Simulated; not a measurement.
Entries from a set of simulations; values are calculated unless marked as measured.

```cif
data_ti2h2co2
_symmetry_space_group_name_H-M 'P 1'
_symmetry_Int_Tables_number 1
_cell_length_a 3.0388
_cell_length_b 3.0388
_cell_length_c 24.7814
_cell_angle_alpha 90.000
_cell_angle_beta 90.000
_cell_angle_gamma 120.000
_cell_volume 198.18
loop_
_atom_site_label
_atom_site_type_symbol
_atom_site_fract_x
_atom_site_fract_y
_atom_site_fract_z
_atom_site_occupancy
H1 H 0.33333 0.66667 0.36318 1
O2 O 0.33333 0.66667 0.40240 1
Ti3 Ti 0.66667 0.33333 0.45354 1
C4 C 0.00000 0.00000 0.50000 1
Ti5 Ti 0.33333 0.66667 0.54646 1
O6 O 0.66667 0.33333 0.59760 1
H7 H 0.66667 0.33333 0.63682 1
_calc_subject 'Ti2C(OH)2 MXene monolayer in a perpendicular field'
_calc_method 'plane-wave DFT, PBE-D3(BJ), built-in PAW (and 2 further levels or steps)'
_calc_program 'unnamed code'
_calc_settings_of_one_run 'cutoff 420 eV, 18×18×1 k-mesh, smearing width 0.02585 eV, 1 layers, stack Ti2C(OH)2 MXene monolayer'
_calc_cost '7 runs, 2.8 min in all on 4 threads of Intel Xeon Platinum 8488C (Sapphire Rapids), shared host (the runs of this entry)'
_calc_notes 'The program’s warnings: xc potential rough in thin density. The first relaxation ran with spin and lost its moment, and the later runs have none; other magnetic states were not tried. The MXene’s terminations sit over the metal atoms of its far layer; the site over carbon or nitrogen, which some compounds prefer, was not run.'
_calc_gap_without_field 'none'
_calc_work_function_upper_face '1.94 eV'
_calc_equivalent_conductor_thickness_atoms_held '13.3 Å'
```

[Logs are printed without paths, hosts, clocks, repeated set-up lines and the standing remarks that a program may print on its own settings, such as how far it seeks lower states.]

[Hosts, paths, dates, database ids (printed as entryN), source tags and the programs' standing remarks are cut or masked in the printed files.]

[Maps of the electrostatic potential energy from the program leave out the sawtooth potential of an applied field or a dipole correction, so their vacuum need not be flat; planar profiles and work functions include it.]
